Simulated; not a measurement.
Computed results, one entry a study.

## Sc2CO2 MXene monolayer in a perpendicular field

The cell holds 5 atoms: 2 O, 2 Sc and 1 C. Its edges and angles: a = 3.209 Å, b = 3.209 Å, c = 22.878 Å, α = 90.0°, β = 90.0°, γ = 120.0°. Vacuum lies along c.

```xyz
5
Lattice="3.2086 0.0000 0.0000 -1.6043 2.7787 0.0000 0.0000 0.0000 22.8778" Properties=species:S:1:pos:R:3
O     0.0000    1.8525    9.0000
Sc    1.6043    0.9262    9.7594
C     0.0000    0.0000   11.4389
Sc    0.0000    1.8525   13.1184
O     1.6043    0.9262   13.8778
```

```yaml
method: plane-wave DFT, PBE-D3(BJ), built-in PAW (and 10 further levels or steps)
program: unnamed code
settings_of_one_run: cutoff 420 eV, 18×18×1 k-mesh, smearing width 0.02585 eV, 1 layers, stack Sc2CO2 MXene monolayer
cost: 19 runs, 3.1 min in all on 4 threads of Intel Xeon Platinum 8488C (Sapphire Rapids), shared host (the runs of this entry)
notes: The program’s warnings: xc potential rough in thin density. Across the functionals the thickness runs from 5.52 to 5.75 Å; those runs use a coarser k-mesh, so they are to be compared with each other. There is no gap over 0.03 eV, with or without the field. The main runs have no spin polarisation; a magnetic state could lie lower and would change these results. The MXene’s terminations sit over the metal atoms of its far layer; the site over carbon or nitrogen, which some compounds prefer, was not run.
gap_without_field: none
work_function_upper_face: 6.53 eV
equivalent_conductor_thickness_atoms_held: 5.75 Å
equivalent_conductor_thickness_atoms_relaxed: 6.39 Å
equivalent_conductor_thickness_lda: 5.75 Å
equivalent_conductor_thickness_pbe: 5.74 Å
equivalent_conductor_thickness_r2scan: 5.66 Å
equivalent_conductor_thickness_hse06: 5.52 Å
```

The induced dipole equals that of a perfect conductor 5.75 Å thick, while the outer atoms lie 4.88 Å apart. Letting the atoms follow the field adds 0.64 Å to the equivalent conductor thickness: the ionic part of the response.

[Logs are printed without paths, hosts, clocks, repeated set-up lines and the standing remarks that a program may print on its own settings, such as how far it seeks lower states.]

[Hosts, paths, dates, database ids (printed as entryN), source tags and the programs' standing remarks are cut or masked in the printed files.]

[Maps of the electrostatic potential energy from the program leave out the sawtooth potential of an applied field or a dipole correction, so their vacuum need not be flat; planar profiles and work functions include it.]
